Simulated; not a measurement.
# Al(111) / 1 layer Cd(0001) / Al(111): resistance against film thickness, part 2 of 2

How does the resistance across the layers grow with the film in Al(111) / 1 layer Cd(0001) / Al(111)?

unnamed code; plane-wave DFT, PBE, PAW files; ballistic transport by layer matching (Landauer), zero bias; PAW set soft_1.

So far. Step 2 (With 1 layer): The lead's potential steps by 6.3 meV from period to period, small in itself. The program estimates the junction's conductance to 3.1 % from the k-mesh, 0 % from the leads' distance from neutral and 0.7 % from their steps. Step 3 (With 3 layers, k-mesh 15×15×1, film layers 3): The conductance of the junction is 6.0e14 S/m², 39 % under the 9.8e14 S/m² of the last finished run.

## (4) With 5 layers, k-mesh 15×15×1, film layers 5

The stack now holds 5 film layers; the k-mesh follows the cell, and the energies span -0.27 to 0.27 eV.

System of this step: Al(111) / 5 layers Cd(0001) / Al(111). The cell holds 13 atoms: 8 Al and 5 Cd. Cell: a = 2.862 Å, b = 2.862 Å, c = 33.908 Å, α = 90.0°, β = 90.0°, γ = 120.0°. It derives from Al and Cd. Regions: lead, 8 atoms (8 Al); films, 5 atoms (5 Cd). The structure is stacked along c, and the current runs across the ab planes.

Input file input.yaml:

```yaml
crystal:
  lattice:
    - [2.862347037, 0.0, 0.0]
    - [-1.4311735185, 2.4788652485, 0.0]
    - [0.0, 0.0, 33.9076130709]
  atoms:
    - { symbol: Al, position: [0.0, 0.0, 0.0344627114] }
    - { symbol: Al, position: [0.3333333333, 0.6666666667, 0.1033881343] }
    - { symbol: Al, position: [0.6666666667, 0.3333333333, 0.1723135572] }
    - { symbol: Al, position: [0.0, 0.0, 0.24123898] }
    - { symbol: Cd, position: [0.3333333333, 0.6666666667, 0.3205613532] }
    - { symbol: Cd, position: [0.6666666667, 0.3333333333, 0.4102806766] }
    - { symbol: Cd, position: [0.3333333333, 0.6666666667, 0.5] }
    - { symbol: Cd, position: [0.6666666667, 0.3333333333, 0.5897193234] }
    - { symbol: Cd, position: [0.3333333333, 0.6666666667, 0.6794386468] }
    - { symbol: Al, position: [0.6666666667, 0.3333333333, 0.75876102] }
    - { symbol: Al, position: [0.0, 0.0, 0.8276864428] }
    - { symbol: Al, position: [0.3333333333, 0.6666666667, 0.8966118657] }
    - { symbol: Al, position: [0.6666666667, 0.3333333333, 0.9655372886] }
kpoints:
  mp_grid: { grid: [15, 15, 1] }
hamiltonian:
  xc: pbe
  pseudopotentials: { kind: paw, paw: { folder: soft_1 } }
scf:
  occupations: { method: fermi_dirac, width: 0.1 }
output:
  transmission:
    leads: [[0, 1]]
    kmesh: [30, 30]
    e_range: [-0.27, 0.27]
    de: 0.036
  write_potential: true
  write_density: true
  volumetric_format: npy
```

Started as:

```console
> dft run input.yaml --threads 4 --pin off --max-ram 8192MiB --backend cpu --events-out ev --progress --plain --runs-dir out
```

Numbers of over 12 decimals in the logs are rounded to 6 here.

The program printed:

```text
[...]
Crystal: 13 atoms, lattice volume = 240.587 Å³
Basis set: ecut = 420 eV, 4709 PW (Γ)
Bands: 75, of which v1, the nominal top of the filled ones, is band 62 counted from 1 (61 counted from 0)
Symmetry: 6 space group operations
[...]
k-points: 27 of 225 (time reversal used)
[...]
--- Transmission ---
  basis      : 61 plane waves across, 42 finite elements along
  points     : 91, standing for a mesh of 30 x 30
[...]
filled         : 2.2 meV under the level at which it is neutral
    channels       : 1.354444e0 a spin
[...]
slowest decay  : 0.0171 /Å at (0.3333, 0.3000)
  junction   : crystal 0 to crystal 0, 0.70 to 32.27 Å
    transmission   : 4.490166e-1 a spin
[...]
resistance     : 1.3527e-3 Ω µm² beyond half of each lead's own
[key lines of the parts left out:]
SCF converged after 11 iterations
Free energy (F): -45572.181432 eV
Fermi energy:    10.943352 eV
```

Wall time 43 s (4 threads of Intel Xeon Platinum 8375C at 2.90GHz (Ice Lake), shared host); peak memory 0.96 GiB.

This step gave:

```
free energy                                                                : -45572.1814 eV
energy at zero smearing                                                    : -45572.1100 eV
Fermi energy                                                               : 10.94 eV
step of the lead's potential                                               : 7.9 meV
lead conductance per cell                                                  : 1.347 G₀
conductance of the junction                                                : 4.92e14 S/m²
junction conductance per cell                                              : 0.4505 G₀
estimated errors of the junction's conductance                             : 0, 0.1, 5.3, 2.9, 0 % (energy step, band edges, k-mesh, leads' steps, distance from neutral)
area resistance that the stack adds (contact term taken off, spin by spin) : 1.353 fΩ m²
```

Per spin. Transmission, zone mean against energy, zero at the Fermi level:

| energy (eV) | transmission, zone mean |
| --- | --- |
| -0.270 | 0.465 |
| -0.234 | 0.462 |
| -0.198 | 0.449 |
| -0.162 | 0.449 |
| -0.126 | 0.439 |
| -0.090 | 0.437 |
| -0.054 | 0.451 |
| -0.018 | 0.457 |
| 0.018 | 0.449 |
| 0.054 | 0.449 |
| 0.090 | 0.462 |
| 0.126 | 0.465 |
| 0.162 | 0.45 |
| 0.198 | 0.441 |
| 0.234 | 0.450 |
| 0.270 | 0.467 |

The conductance of the junction is 4.9e14 S/m², 18 % under the 6.0e14 S/m² of the last finished run.

## (5) With 7 layers, k-mesh 15×15×1, film layers 7

The stack now holds 7 film layers; the k-mesh follows the cell, and the energies span -0.27 to 0.27 eV.

System of this step: Al(111) / 7 layers Cd(0001) / Al(111). The cell holds 15 atoms: 8 Al and 7 Cd. Its edges and angles: a = 2.862 Å, b = 2.862 Å, c = 39.992 Å, α = 90.0°, β = 90.0°, γ = 120.0°. It derives from Al and Cd. Regions: lead, 8 atoms (8 Al); films, 7 atoms (7 Cd). The structure is stacked along c, and the current runs across the ab planes.

input.yaml, the sections that differ from step 4:

```yaml
crystal:
  lattice:
    - [2.862347037, 0.0, 0.0]
    - [-1.4311735185, 2.4788652485, 0.0]
    - [0.0, 0.0, 39.9919492779]
  atoms:
    - { symbol: Al, position: [0.0, 0.0, 0.0292195881] }
    - { symbol: Al, position: [0.3333333333, 0.6666666667, 0.0876587643] }
    - { symbol: Al, position: [0.6666666667, 0.3333333333, 0.1460979404] }
    - { symbol: Al, position: [0.0, 0.0, 0.2045371166] }
    - { symbol: Cd, position: [0.3333333333, 0.6666666667, 0.2717914611] }
    - { symbol: Cd, position: [0.6666666667, 0.3333333333, 0.3478609741] }
    - { symbol: Cd, position: [0.3333333333, 0.6666666667, 0.423930487] }
    - { symbol: Cd, position: [0.6666666667, 0.3333333333, 0.5] }
    - { symbol: Cd, position: [0.3333333333, 0.6666666667, 0.576069513] }
    - { symbol: Cd, position: [0.6666666667, 0.3333333333, 0.6521390259] }
    - { symbol: Cd, position: [0.3333333333, 0.6666666667, 0.7282085389] }
    - { symbol: Al, position: [0.6666666667, 0.3333333333, 0.7954628834] }
    - { symbol: Al, position: [0.0, 0.0, 0.8539020596] }
    - { symbol: Al, position: [0.3333333333, 0.6666666667, 0.9123412357] }
    - { symbol: Al, position: [0.6666666667, 0.3333333333, 0.9707804119] }
# kpoints, hamiltonian, scf, output: as in step 4
```

The program printed:

```text
[...]
Crystal: 15 atoms, lattice volume = 283.758 Å³
Basis set: ecut = 420 eV, 5557 PW (Γ)
Bands: 99, of which v1, the nominal top of the filled ones, is band 82 counted from 1 (81 counted from 0)
Symmetry: 6 space group operations
[...]
k-points: 27 of 225 (time reversal used)
[...]
--- Transmission ---
  basis      : 61 plane waves across, 50 finite elements along
  points     : 91, standing for a mesh of 30 x 30
[...]
filled         : 3.0 meV over the level at which it is neutral
    channels       : 1.341111e0 a spin
[...]
slowest decay  : 0.0113 /Å at (0.3333, 0.3000)
  junction   : crystal 0 to crystal 0, 0.70 to 38.35 Å
    transmission   : 4.170123e-1 a spin
[...]
resistance     : 1.5020e-3 Ω µm² beyond half of each lead's own
[key lines of the parts left out:]
SCF converged after 11 iterations
Free energy (F): -62081.130667 eV
Fermi energy:    11.500984 eV
```

The job ended after 49 s (4 threads; peak memory 1.2 GiB).

Numbers from this step:

| Item | Value |
| --- | --- |
| free energy | -62081.1307 eV |
| energy at zero smearing | -62081.0497 eV |
| Fermi energy | 11.50 eV |
| step of the lead's potential | 8 meV |
| estimated errors of the lead's conductance | 0, 3.7, 0.1 % (band edges, k-mesh, distance from neutral) |
| lead conductance per cell | 1.348 G₀ |
| conductance of the junction | 4.58e14 S/m² |
| junction conductance per cell | 0.4198 G₀ |
| estimated errors of the junction's conductance | 0.1, 0, 5.9, 3.5, 0.1 % (energy step, band edges, k-mesh, leads' steps, distance from neutral) |
| area resistance that the stack adds (contact term taken off, spin by spin) | 1.502 fΩ m² |

Per spin. Table of transmission, zone mean by energy, zero at the Fermi level:

| energy (eV) | transmission, zone mean |
| --- | --- |
| -0.270 | 0.445 |
| -0.234 | 0.455 |
| -0.198 | 0.468 |
| -0.162 | 0.443 |
| -0.126 | 0.430 |
| -0.090 | 0.425 |
| -0.054 | 0.433 |
| -0.018 | 0.422 |
| 0.018 | 0.417 |
| 0.054 | 0.405 |
| 0.090 | 0.403 |
| 0.126 | 0.426 |
| 0.162 | 0.400 |
| 0.198 | 0.394 |
| 0.234 | 0.413 |
| 0.270 | 0.419 |

The conductance of the junction is 4.6e14 S/m², 6.8 % under the 4.9e14 S/m² of the last finished run, no more than the error estimates, leads' steps apart, of 5.3 and 5.9 % together.

## (6) With 9 layers, k-mesh 15×15×1, film layers 9

The stack now holds 9 film layers; the k-mesh follows the cell, and the energies span -0.27 to 0.27 eV.

System of this step: Al(111) / 9 layers Cd(0001) / Al(111). The cell holds 17 atoms: 8 Al and 9 Cd. Cell: a = 2.862 Å, b = 2.862 Å, c = 46.076 Å, α = 90.0°, β = 90.0°, γ = 120.0°. It derives from Al and Cd. Regions: lead, 8 atoms (8 Al); films, 9 atoms (9 Cd). The structure is stacked along c, and the current runs across the ab planes.

input.yaml, the sections that differ from step 5:

```yaml
crystal:
  lattice:
    - [2.862347037, 0.0, 0.0]
    - [-1.4311735185, 2.4788652485, 0.0]
    - [0.0, 0.0, 46.0762854848]
  atoms:
    - { symbol: Al, position: [0.0, 0.0, 0.0253611651] }
    - { symbol: Al, position: [0.3333333333, 0.6666666667, 0.0760834954] }
    - { symbol: Al, position: [0.6666666667, 0.3333333333, 0.1268058256] }
    - { symbol: Al, position: [0.0, 0.0, 0.1775281559] }
    - { symbol: Cd, position: [0.3333333333, 0.6666666667, 0.2359016187] }
    - { symbol: Cd, position: [0.6666666667, 0.3333333333, 0.301926214] }
    - { symbol: Cd, position: [0.3333333333, 0.6666666667, 0.3679508093] }
    - { symbol: Cd, position: [0.6666666667, 0.3333333333, 0.4339754047] }
    - { symbol: Cd, position: [0.3333333333, 0.6666666667, 0.5] }
    - { symbol: Cd, position: [0.6666666667, 0.3333333333, 0.5660245953] }
    - { symbol: Cd, position: [0.3333333333, 0.6666666667, 0.6320491907] }
    - { symbol: Cd, position: [0.6666666667, 0.3333333333, 0.698073786] }
    - { symbol: Cd, position: [0.3333333333, 0.6666666667, 0.7640983813] }
    - { symbol: Al, position: [0.6666666667, 0.3333333333, 0.8224718441] }
    - { symbol: Al, position: [0.0, 0.0, 0.8731941744] }
    - { symbol: Al, position: [0.3333333333, 0.6666666667, 0.9239165046] }
    - { symbol: Al, position: [0.6666666667, 0.3333333333, 0.9746388349] }
# kpoints, hamiltonian, scf, output: as in step 5
```

The program printed:

```text
[...]
Crystal: 17 atoms, lattice volume = 326.928 Å³
Basis set: ecut = 420 eV, 6417 PW (Γ)
Bands: 123, of which v1, the nominal top of the filled ones, is band 102 counted from 1 (101 counted from 0)
Symmetry: 6 space group operations
[...]
k-points: 27 of 225 (time reversal used)
[...]
--- Transmission ---
  basis      : 61 plane waves across, 57 finite elements along
  points     : 91, standing for a mesh of 30 x 30
[...]
filled         : 4.7 meV under the level at which it is neutral
    channels       : 1.354444e0 a spin
[...]
slowest decay  : 0.0193 /Å at (0.3333, 0.3000)
  junction   : crystal 0 to crystal 0, 0.70 to 44.44 Å
    transmission   : 4.234526e-1 a spin
[...]
resistance     : 1.4888e-3 Ω µm² beyond half of each lead's own
[key lines of the parts left out:]
SCF converged after 12 iterations
Free energy (F): -78590.067072 eV
Fermi energy:    11.894289 eV
```

Run time: 61 s. Hardware: 4 threads; peak memory 1.6 GiB.

This step gave:

```
free energy                                                                : -78590.0671 eV
energy at zero smearing                                                    : -78589.9742 eV
Fermi energy                                                               : 11.89 eV
step of the lead's potential                                               : 8.4 meV
lead conductance per cell                                                  : 1.346 G₀
conductance of the junction                                                : 4.61e14 S/m²
junction conductance per cell                                              : 0.4222 G₀
estimated errors of the junction's conductance                             : 0.1, 0, 6.3, 3.9, 0 % (energy step, band edges, k-mesh, leads' steps, distance from neutral)
area resistance that the stack adds (contact term taken off, spin by spin) : 1.489 fΩ m²
```

Per spin. Table of transmission, zone mean by energy, zero at the Fermi level:

| energy (eV) | transmission, zone mean |
| --- | --- |
| -0.270 | 0.401 |
| -0.234 | 0.412 |
| -0.198 | 0.411 |
| -0.162 | 0.429 |
| -0.126 | 0.403 |
| -0.090 | 0.390 |
| -0.054 | 0.431 |
| -0.018 | 0.422 |
| 0.018 | 0.423 |
| 0.054 | 0.420 |
| 0.090 | 0.412 |
| 0.126 | 0.414 |
| 0.162 | 0.414 |
| 0.198 | 0.415 |
| 0.234 | 0.406 |
| 0.270 | 0.412 |

The conductance of the junction is 4.6e14 S/m², 0.56 % over the 4.6e14 S/m² of the last finished run, within the error estimates, leads' steps apart, of 5.9 and 6.3 %.

## (7) The ladder

Times are for 4 threads of Intel Xeon Platinum 8375C at 2.90GHz (Ice Lake), shared host. The series side by side:

| no. | film layers | area resistance that the stack adds (contact term taken off, spin by spin) (fΩ m²) | conductance of the junction (S/m²) | time | memory (GiB) |
| --- | --- | --- | --- | --- | --- |
| 1 | 1 | 0.3444 | 9.77e14 | 57 s | 0.69 |
| 2 | 3 | 0.9894 | 5.99e14 | 31 s | 0.72 |
| 3 | 5 | 1.353 | 4.92e14 | 43 s | 0.96 |
| 4 | 7 | 1.502 | 4.58e14 | 49 s | 1.2 |
| 5 | 9 | 1.489 | 4.61e14 | 61 s | 1.6 |

## (8) What came out

```yaml
area_resistance_1_layer: 0.344 fΩ m²
area_resistance_3_layers: 0.989 fΩ m²
area_resistance_5_layers: 1.35 fΩ m²
area_resistance_7_layers: 1.50 fΩ m²
area_resistance_9_layers: 1.49 fΩ m²
```

**Reading.** The stack adds 0.34 fΩ m² with 1 layer and 1.5 fΩ m² with 9. From 3 to 9 layers it grows by 50 %; nothing scatters inside a perfect film, so this is no ohmic growth, and the error estimates, with the leads' steps, cover part of it. Atoms sit on ideal sites and aren't relaxed. Cd(0001) is compressed by 3.9 % in plane to fit Al(111). 1 further run is left out: refused by the program, or repeats without effect or without named leads.

[Logs are printed without paths, hosts, clocks, repeated set-up lines and the standing remarks that a program may print on its own settings, such as how far it seeks lower states.]

[Hosts, paths, dates, database ids (printed as entryN), source tags and the programs' standing remarks are cut or masked in the printed files.]
